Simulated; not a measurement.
## Band gap of TeWO (2H monolayer (Janus)) from density functionals to GW

What gap does each level of theory give for TeWO (2H monolayer (Janus)), and in what time?

Main program and level: unnamed code; density functionals, hybrids and G0W0, plane waves, PAW.

This is a report of a sequence of runs, with most program output left out.

In doubt: masses and optical values from hybrid runs of this build are listed as unsure, which bears on the screening that GW takes from such a start.

### 1. The starting structure

The cell holds 3 atoms: 1 W, 1 O and 1 Te. Its edges and angles: a = 3.187 Å, b = 3.187 Å, c = 29.300 Å, α = 90.0°, β = 90.0°, γ = 120.0°. Vacuum lies along c.

The structure was relaxed with PBE. The runs that relaxed it are not among those shown. Spin-orbit coupling is left out unless a step names it. The Coulomb interaction is cut off across the vacuum.

The logs state that the PAW files were generated under PBE.

### 2. PBE on the 9×9×1 mesh

Levels along a band path and on the mesh show where this functional puts the band edges.

This step: DFT, PBE, plane waves, PAW; PAW set soft_1.

input.yaml

```yaml
crystal:
  lattice:
    - [3.1874273731, 0.0, 0.0]
    - [-1.5937136866, 2.7603930778, 0.0]
    - [0.0, 0.0, 29.3]
  atoms:
    - { symbol: W, position: [0.3333333333, 0.6666666667, 0.5153992336] }
    - { symbol: O, position: [0.6666666667, 0.3333333333, 0.5520064464] }
    - { symbol: Te, position: [0.6666666667, 0.3333333333, 0.4479935536] }
  periodic: [true, true, false]
kpoints:
  mp_grid: { grid: [9, 9, 1] }
  band_path:
    path:
      - [0, 0, 0]
      - [0.5, 0, 0]
      - [0.3333333333333, 0.3333333333333, 0]
      - [0, 0, 0]
    npoints: 10
hamiltonian:
  xc: pbe
  pseudopotentials: { kind: paw, paw: { folder: soft_1 } }
scf:
  occupations: { method: fermi_dirac, width: 0.02 }
  n_extra_bands: 5
output:
  eigenvalues: true
  write_density: true
  write_potential: true
  elf: true
  volumetric_format: npy
```

On the command line:

```console
dft run input.yaml --threads 8 --pin off --max-ram 17510MiB --backend cpu --events-out ev --progress --plain --runs-dir out
```

Elapsed: 3.3 s, on 8 threads of Arm Neoverse V1, shared host; peak memory 0.66 GiB.

Numbers from this step:

* filled bands: 18
* gap: 0.7011 eV
* valence top at: Γ
* conduction bottom at: k = (0.400, 0.000, 0.000)
* least direct gap: 1.598 eV
* cell height: 29.30 Å
* thickness between outer atoms: 3.048 Å
* ionisation potential (top face): 5.842 eV
* electron affinity (top face): 5.141 eV

Over mesh and path the gap is 0.701 eV, from k = Γ to k = (0.400, 0.000, 0.000). The least direct gap found is 1.598 eV, at k = (0.111, 0.444, 0.000). The program's warnings for this run: xc potential rough in thin density.

### 3. PBE+SOC on the 9×9×1 mesh

This run has two-component orbitals with spin-orbit coupling.

This step: DFT, PBE with spin-orbit coupling, plane waves, PAW; PAW set soft_1.

input.yaml, the sections that differ from step 2:

```yaml
hamiltonian:
  xc: pbe
  pseudopotentials: { kind: paw_fr, paw: { folder: soft_1 } }
scf:
  occupations: { method: fermi_dirac, width: 0.02 }
  n_extra_bands: 10
magnetization:
  noncollinear: true
  spin_orbit: true
output:
  eigenvalues: true
# crystal, kpoints: as in step 2
```

The job ended after 19 s (8 threads; peak memory 1.8 GiB).

This step gave:

* filled bands: 36
* gap: 0.5427 eV
* valence top at: Γ
* conduction bottom at: k = (0.400, 0.000, 0.000)
* least direct gap: 1.378 eV
* cell height: 29.30 Å
* thickness between outer atoms: 3.048 Å
* ionisation potential (top face): 5.814 eV
* electron affinity (top face): 5.271 eV

Over mesh and path the gap is 0.543 eV, from k = Γ to k = (0.400, 0.000, 0.000). The least direct gap found is 1.378 eV, at k = (0.433, 0.133, 0.000). PBE+SOC against PBE: 0.543 − 0.701 = −0.158 eV, with the same mesh, set of files (read in its fully relativistic form for the spin-orbit run) and cutoff, and both edges at the same k points.

### 4. r2SCAN on the 9×9×1 mesh

r2SCAN is a meta-GGA: it depends on the kinetic-energy density as well as on the density and its gradient.

This step: DFT, r2SCAN, plane waves, PAW; PAW set soft_1.

input.yaml, the sections that differ from step 3:

```yaml
kpoints:
  mp_grid: { grid: [9, 9, 1] }
  band_path:
    path:
      - [0.0, 0.0, 0.0]
      - [0.5, 0.0, 0.0]
      - [0.3333333333, 0.3333333333, 0.0]
      - [0.4, 0.0, 0.0]
      - [0.1111111111, 0.4444444444, 0.0]
    npoints: 1
hamiltonian:
  xc: r2scan
  pseudopotentials: { kind: paw, paw: { folder: soft_1 } }
scf:
  occupations: { method: fixed }
  n_extra_bands: 5
# crystal, output: as in step 3
# magnetization: removed
```

It took 5.1 s on 8 threads; peak memory 1.1 GiB.

This step gave:

```
gap                             : 0.8288 eV
valence top at                  : Γ
conduction bottom at            : k = (0.400, 0.000, 0.000)
least direct gap                : 1.757 eV
ionisation potential (top face) : 6.077 eV
electron affinity (top face)    : 5.248 eV
```

Over mesh and listed points the gap is 0.829 eV, from k = Γ to k = (0.400, 0.000, 0.000). The least direct gap found is 1.757 eV, at k = (0.111, 0.444, 0.000). On the 9×9×1 mesh alone the same run gives 0.830 eV, so that mesh misses an edge of r2SCAN: 0.830 − 0.829 = +0.001 eV. r2SCAN against PBE: 0.829 − 0.701 = +0.128 eV. The runs also differ in plane-wave cutoff (420 eV and 500 eV), so how much of this comes from the functional alone is not known. The program's warnings for this run: metallic iterate.

### 5. HSE06 on the 6×6×1 mesh

HSE06 mixes in a quarter of exact exchange at short range.

This step: DFT, HSE06, plane waves, PAW; PAW set soft_1.

input.yaml: that of step 4 with these lines changed.

```diff
@@ -11,3 +11,3 @@
 kpoints:
-  mp_grid: { grid: [9, 9, 1] }
+  mp_grid: { grid: [6, 6, 1] }
   band_path:
@@ -21,3 +21,3 @@
 hamiltonian:
-  xc: r2scan
+  xc: hse06
   pseudopotentials: { kind: paw, paw: { folder: soft_1 } }
@@ -26,2 +26,3 @@
   n_extra_bands: 5
+  convergence: { dr2_threshold: 1.0e-10 }
 output:
```

Run time: 41 s. Hardware: 8 threads; peak memory 3.4 GiB; 4.8 min of CPU time.

This step gave:

| Property | Result |
| --- | --- |
| gap | 1.239 eV |
| valence top at | Γ |
| conduction bottom at | k = (0.400, 0.000, 0.000) |
| least direct gap | 2.265 eV |
| ionisation potential (top face) | 6.414 eV |
| electron affinity (top face) | 5.175 eV |
| exact-exchange fraction | 0.25 |

Over mesh and listed points the gap is 1.239 eV, from k = Γ to k = (0.400, 0.000, 0.000). The least direct gap found is 2.265 eV, at k = (0.111, 0.444, 0.000). On the 6×6×1 mesh alone the same run gives 1.263 eV, so that mesh misses an edge of HSE06: 1.263 − 1.239 = +0.024 eV. HSE06 against PBE: 1.239 − 0.701 = +0.538 eV. The runs also differ in mesh (9×9×1 and 6×6×1), so how much of this comes from the functional alone is not known. The program's warnings for this run: metallic iterate.

### 6. PBE0 on the 6×6×1 mesh

PBE0 mixes in a quarter of exact exchange at all distances.

This step: DFT, PBE0, plane waves, PAW; PAW set soft_1.

input.yaml: that of step 5 with these lines changed.

```diff
@@ -21,3 +21,3 @@
 hamiltonian:
-  xc: hse06
+  xc: pbe0
   pseudopotentials: { kind: paw, paw: { folder: soft_1 } }
@@ -26,4 +26,7 @@
   n_extra_bands: 5
-  convergence: { dr2_threshold: 1.0e-10 }
 output:
   eigenvalues: true
+  write_density: true
+  write_potential: true
+  elf: true
+  volumetric_format: npy
```

Run time: 39 s. Hardware: 8 threads; peak memory 3.3 GiB; 4.6 min of CPU time.

Numbers from this step:

```
gap                             : 1.934 eV
valence top at                  : Γ
conduction bottom at            : k = (0.400, 0.000, 0.000)
least direct gap                : 2.950 eV
ionisation potential (top face) : 6.770 eV
electron affinity (top face)    : 4.836 eV
exact-exchange fraction         : 0.25
```

Over mesh and listed points the gap is 1.934 eV, from k = Γ to k = (0.400, 0.000, 0.000). The least direct gap found is 2.950 eV, at k = (0.111, 0.444, 0.000). On the 6×6×1 mesh alone the same run gives 1.958 eV, so that mesh misses an edge of PBE0: 1.958 − 1.934 = +0.024 eV. PBE0 against HSE06: 1.934 − 1.239 = +0.695 eV, with the same mesh, files and cutoff, and both edges at the same k points. The program's warnings for this run: metallic iterate; xc potential rough in thin density.

### 7. G0W0@PBE, 6×6×1 mesh, 499 empty bands, screening to 90 eV, PAW set soft_1 files

G0W0 replaces the xc potential by a self-energy built once from the orbitals of the start. Levels are corrected in the window of bands that the input names, at points of the mesh.

This step: G0W0 on PBE, plane waves, PAW; PAW set soft_1.

input.yaml

```yaml
crystal:
  lattice:
    - [3.1874273731, 0.0, 0.0]
    - [-1.5937136866, 2.7603930778, 0.0]
    - [0.0, 0.0, 29.3]
  atoms:
    - { symbol: W, position: [0.3333333333, 0.6666666667, 0.5153992336] }
    - { symbol: O, position: [0.6666666667, 0.3333333333, 0.5520064464] }
    - { symbol: Te, position: [0.6666666667, 0.3333333333, 0.4479935536] }
  periodic: [true, true, false]
kpoints:
  mp_grid: { grid: [6, 6, 1] }
hamiltonian:
  xc: pbe
  pseudopotentials: { kind: paw, paw: { folder: soft_1 } }
scf:
  occupations: { method: fixed }
  convergence: { dr2_threshold: 1.0e-10 }
gw:
  n_empty_bands: 499
  ecut_chi: 90.0
  qp_bands: [v2, c2]
  qp_kpoints: band_edges
  screening: { model: contour_deformation }
```

The job ended after 3.5 min (8 threads; peak memory 7.1 GiB; 26 min of CPU time).

This step gave:

- bands summed: 517
- plane waves in the screening matrix: 543
- G0W0 gap over the corrected points: 1.240 eV
- k of the valence top: 0, 0, 0
- k of the conduction bottom: 0, -0.5, 0
- starting gap on the mesh: 0.7164 eV
- Z at the valence top: 0.7069
- Z at the conduction bottom: 0.7211
- least direct G0W0 gap over the corrected points: 2.435 eV

Over all 7 irreducible mesh points the G0W0 gap is 1.240 eV, from k = Γ to k = (0.000, -0.500, 0.000). The PBE gap of this run on the mesh is 0.716 eV. The two states that bound the G0W0 gap lie that far apart at the start, so the correction of the gap is 1.240 − 0.716 = +0.524 eV. The program's warnings for this run: metallic iterate.

### 8. G0W0@HSE06, 6×6×1 mesh, 232 empty bands, screening to 54 eV, PAW set soft_1 files

This step: G0W0 on HSE06, plane waves, PAW; PAW set soft_1.

input.yaml: that of step 7 with these lines changed.

```diff
@@ -13,3 +13,3 @@
 hamiltonian:
-  xc: pbe
+  xc: hse06
   pseudopotentials: { kind: paw, paw: { folder: soft_1 } }
@@ -17,6 +17,5 @@
   occupations: { method: fixed }
-  convergence: { dr2_threshold: 1.0e-10 }
 gw:
-  n_empty_bands: 499
-  ecut_chi: 90.0
+  n_empty_bands: 232
+  ecut_chi: 54.0
   qp_bands: [v2, c2]
```

Run time: 2.3 min. Hardware: 8 threads; peak memory 3.4 GiB.

This step gave:

```
bands summed                                    : 250
plane waves in the screening matrix             : 197
G0W0 gap over the corrected points              : 1.456 eV
k of the valence top                            : 0, 0, 0
k of the conduction bottom                      : 0, -0.5, 0
starting gap on the mesh                        : 1.263 eV
Z at the valence top                            : 0.7483
Z at the conduction bottom                      : 0.7588
least direct G0W0 gap over the corrected points : 2.701 eV
```

Over all 7 irreducible mesh points the G0W0 gap is 1.456 eV, from k = Γ to k = (0.000, -0.500, 0.000). The HSE06 gap of this run on the mesh is 1.263 eV. The two states that bound the G0W0 gap lie that far apart at the start, so the correction of the gap is 1.456 − 1.263 = +0.193 eV. G0W0@HSE06 against G0W0@PBE with 250 bands (a further run, in the table below): 1.456 − 1.243 = +0.213 eV, with the same mesh, files and cutoffs, and both edges at the same k points. The program's warnings for this run: metallic iterate.

### 9. Gap and time by level

Each gap is the least one over the points named; times are wall times on shared hosts, not benchmarks. A G0W0 time includes the run's own self-consistent start. Runs with listed points see these and the mesh alone, so an edge that moves elsewhere is missed. Rows marked * are further runs, not shown as steps, whose inputs differ from the G0W0 step on the same start in the columns given; solver thresholds can differ too.

| level | mesh | files, cutoff | bands summed, screening | points | gap (eV) | valence top | conduction bottom | least direct gap (eV) | time |
| --- | --- | --- | --- | --- | --- | --- | --- | --- | --- |
| PBE | 9×9×1 | soft_1 PAW, 420 eV | - | mesh and path | 0.701 | Γ | (0.400, 0.000, 0.000) | 1.598 | 3.3 s |
| PBE+SOC | 9×9×1 | soft_1 PAW, 420 eV | - | mesh and path | 0.543 | Γ | (0.400, 0.000, 0.000) | 1.378 | 19 s |
| r2SCAN | 9×9×1 | soft_1 PAW, 500 eV | - | mesh and listed points | 0.829 | Γ | (0.400, 0.000, 0.000) | 1.757 | 5.1 s |
| HSE06 | 6×6×1 | soft_1 PAW, 420 eV | - | mesh and listed points | 1.239 | Γ | (0.400, 0.000, 0.000) | 2.265 | 41 s |
| PBE0 | 6×6×1 | soft_1 PAW, 420 eV | - | mesh and listed points | 1.934 | Γ | (0.400, 0.000, 0.000) | 2.950 | 39 s |
| G0W0@PBE* | 6×6×1 | soft_1 PAW, 420 eV | 100, 27 eV | all 7 irreducible mesh points | 1.401 | Γ | (0.000, -0.500, 0.000) | 2.422 | 11 s |
| G0W0@PBE* | 6×6×1 | soft_1 PAW, 420 eV | 250, 54 eV | all 7 irreducible mesh points | 1.243 | Γ | (0.000, -0.500, 0.000) | 2.410 | 42 s |
| G0W0@PBE | 6×6×1 | soft_1 PAW, 420 eV | 517, 90 eV | all 7 irreducible mesh points | 1.240 | Γ | (0.000, -0.500, 0.000) | 2.435 | 3.5 min |
| G0W0@PBE* | 6×6×1 | soft_1 PAW, 420 eV | 936, 135 eV | all 7 irreducible mesh points | 1.275 | Γ | (0.000, -0.500, 0.000) | 2.451 | 16 min |
| G0W0@PBE* | 9×9×1 | soft_1 PAW, 420 eV | 250, 54 eV | all 12 irreducible mesh points | 1.248 | Γ | (0.000, 0.444, 0.000) | 2.202 | 2.2 min |
| G0W0@PBE* | 3×3×1 | soft_1 PAW, 420 eV | 250, 54 eV | all 3 irreducible mesh points | 1.202 | Γ | (0.000, 0.333, 0.000) | 2.548 | 13 s |
| G0W0@HSE06 | 6×6×1 | soft_1 PAW, 420 eV | 250, 54 eV | all 7 irreducible mesh points | 1.456 | Γ | (0.000, -0.500, 0.000) | 2.701 | 2.3 min |

### 10. What came out

```yaml
pbe_over_mesh_and_path: 0.701 eV
pbe_soc_over_mesh_and_path: 0.543 eV
r2scan_over_mesh_and_listed_points: 0.829 eV
hse06_over_mesh_and_listed_points: 1.239 eV
pbe0_over_mesh_and_listed_points: 1.934 eV
g0w0_pbe_517_bands_6x6x1_over_all_7_irreducible_mesh_points: 1.240 eV
g0w0_hse06_over_all_7_irreducible_mesh_points: 1.456 eV
known_limits: finite bands, screening cutoff and k mesh; no spin-orbit coupling in G0W0; screening cutoff under 40 eV in some runs; crude mesh
```

What this shows: The rows run from 0.543 eV (PBE+SOC) to 1.934 eV (PBE0). They differ in mesh, plane-wave cutoff, bands and screening cutoff of G0W0 and the points over which the gap was sought as well as in level, so only pairs that share these are like for like. PBE+SOC against PBE: 0.543 − 0.701 = −0.158 eV, with the same mesh, set of files (read in its fully relativistic form for the spin-orbit run) and cutoff, and both edges at the same k points. PBE0 against HSE06: 1.934 − 1.239 = +0.695 eV, with the same mesh, files and cutoff, and both edges at the same k points. G0W0@HSE06 against G0W0@PBE with 250 bands: 1.456 − 1.243 = +0.213 eV, with the same mesh, files and cutoffs, and both edges at the same k points. G0W0@PBE (517 bands, 6×6×1) moves the gap of its own start on the mesh by 1.240 − 0.716 = +0.524 eV, between the same two levels. Over mesh and path, PBE puts the conduction bottom at k = (0.400, 0.000, 0.000), where no G0W0 correction was computed. The G0W0 gap over the whole zone is therefore not known from this run; at its settings it can only be equal to or under the 1.240 eV found, and no correction is carried over from another point. For the start itself the gap is 0.701 eV over mesh and path and 0.716 eV on the mesh of the G0W0 run, in runs that differ in mesh (9×9×1 and 6×6×1). G0W0@HSE06 moves the gap of its own start on the mesh by 1.456 − 1.263 = +0.193 eV, between the same two levels. Over mesh and listed points, HSE06 puts the conduction bottom at k = (0.400, 0.000, 0.000), where no G0W0 correction was computed. The G0W0 gap over the whole zone is therefore not known from this run; at its settings it can only be equal to or under the 1.456 eV found, and no correction is carried over from another point. For the start itself the gap is 1.239 eV over mesh and listed points and 1.263 eV on the mesh of the G0W0 run. What spin-orbit coupling does to the G0W0 levels was not computed, so no sum with the G0W0 gap is formed. For G0W0@PBE: from 100 bands and 27 eV to 936 bands and 135 eV the gap moves by 1.275 − 1.401 = −0.126 eV (rung by rung 1.401, 1.243, 1.240, 1.275 eV); bands and screening cutoff rise together, so their parts are not told apart. The gap turns back along the series (1.401, 1.243, 1.240, 1.275 eV), so no line is drawn and the limit is not known. The other G0W0 rows are shown at one basis each (250 bands), so their distance from the limit is not known here. With the 9×9×1 mesh in place of the 6×6×1 mesh and all else as in the G0W0@PBE row with 250 bands, the gap differs by 1.248 − 1.243 = +0.005 eV, and that of the start by 0.705 − 0.716 = −0.011 eV; an edge lies at another k point, so this need not be the shift of one pair of states. With the 3×3×1 mesh in place of the 6×6×1 mesh and all else as in the G0W0@PBE row with 250 bands, the gap differs by 1.202 − 1.243 = −0.041 eV, and that of the start by 0.732 − 0.716 = +0.016 eV; an edge lies at another k point, so this need not be the shift of one pair of states. For G0W0@PBE (517 bands, 6×6×1): the program's warnings for this run: metallic iterate. For G0W0@HSE06: the program's warnings for this run: metallic iterate. For the further run with 100 bands on the 6×6×1 mesh, the program warns: metallic iterate. For the further run with 250 bands on the 6×6×1 mesh, the program warns: metallic iterate. For the further run with 936 bands on the 6×6×1 mesh, the program warns: metallic iterate. For the further run with 250 bands on the 9×9×1 mesh, the program warns: metallic iterate. The G0W0 runs are scalar-relativistic. G0W0 is shown with one set of atomic data (soft_1 PAW), so the error from the files is not known here. A screening cutoff under 40 eV is crude: G0W0@PBE with 100 bands at 27 eV. The 3×3×1 mesh is crude for this cell: the images of its supercell lie only 10 Å apart.

[Paths, hosts, dates, memory and timing lines, banners, echoed tables and standing remarks are left out of the program output.]

[Logs are printed without paths, hosts, clocks, repeated set-up lines and the standing remarks that a program may print on its own settings, such as how far it seeks lower states.]

[Runs of the session that timed out or met a known fault of the program may be left out.]

[Cells called generated may have been cut or substituted from an entry of the Crystallography Open Database or the Materials Project.]

[Hosts, paths, dates, database ids (printed as entryN), source tags and the programs' standing remarks are cut or masked in the printed files.]
